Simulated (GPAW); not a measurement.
Entries from a set of simulations; values are calculated unless marked as measured.

Si/Al(111): work function by functional and basis. The cell holds 5 atoms: 4 Al and 1 Si. Its edges and angles: a = 2.864 Å, b = 2.864 Å, c = 26.804 Å, α = 90.0°, β = 90.0°, γ = 60.0°. Vacuum lies along c. The calculation used GPAW, PAW setups; slab in vacuum (and 2 further levels or steps) in GPAW 26.7.0, with mode pw, cutoff 400 eV, PBE, k mesh (13, 13), fermi-dirac smearing, smearing width 0.1 eV, nbands 200, dipole on, probe 6.8 Å in one of its runs. The work function, upper and lower face is 4.604 and 4.133 eV and the dipole along the normal is -0.0185 e Å. It took 9 runs, 14 min in all on 1 thread of Arm Neoverse V2, shared host (the runs of this entry). With plane waves and PBE the work function is 4.60 eV on the upper face and 4.13 eV on the lower. The two faces differ by 0.47 eV, the step that the slab's dipole makes (e p/(ε0 A) gives 0.47 eV), so the dipole layer is needed. The in-plane lattice was kept as typed, which isn't the functional's own and leaves some strain; spin-orbit coupling and temperature are left out.

[Hosts, paths, dates, database ids (printed as entryN), source tags and the programs' standing remarks are cut or masked in the printed files.]
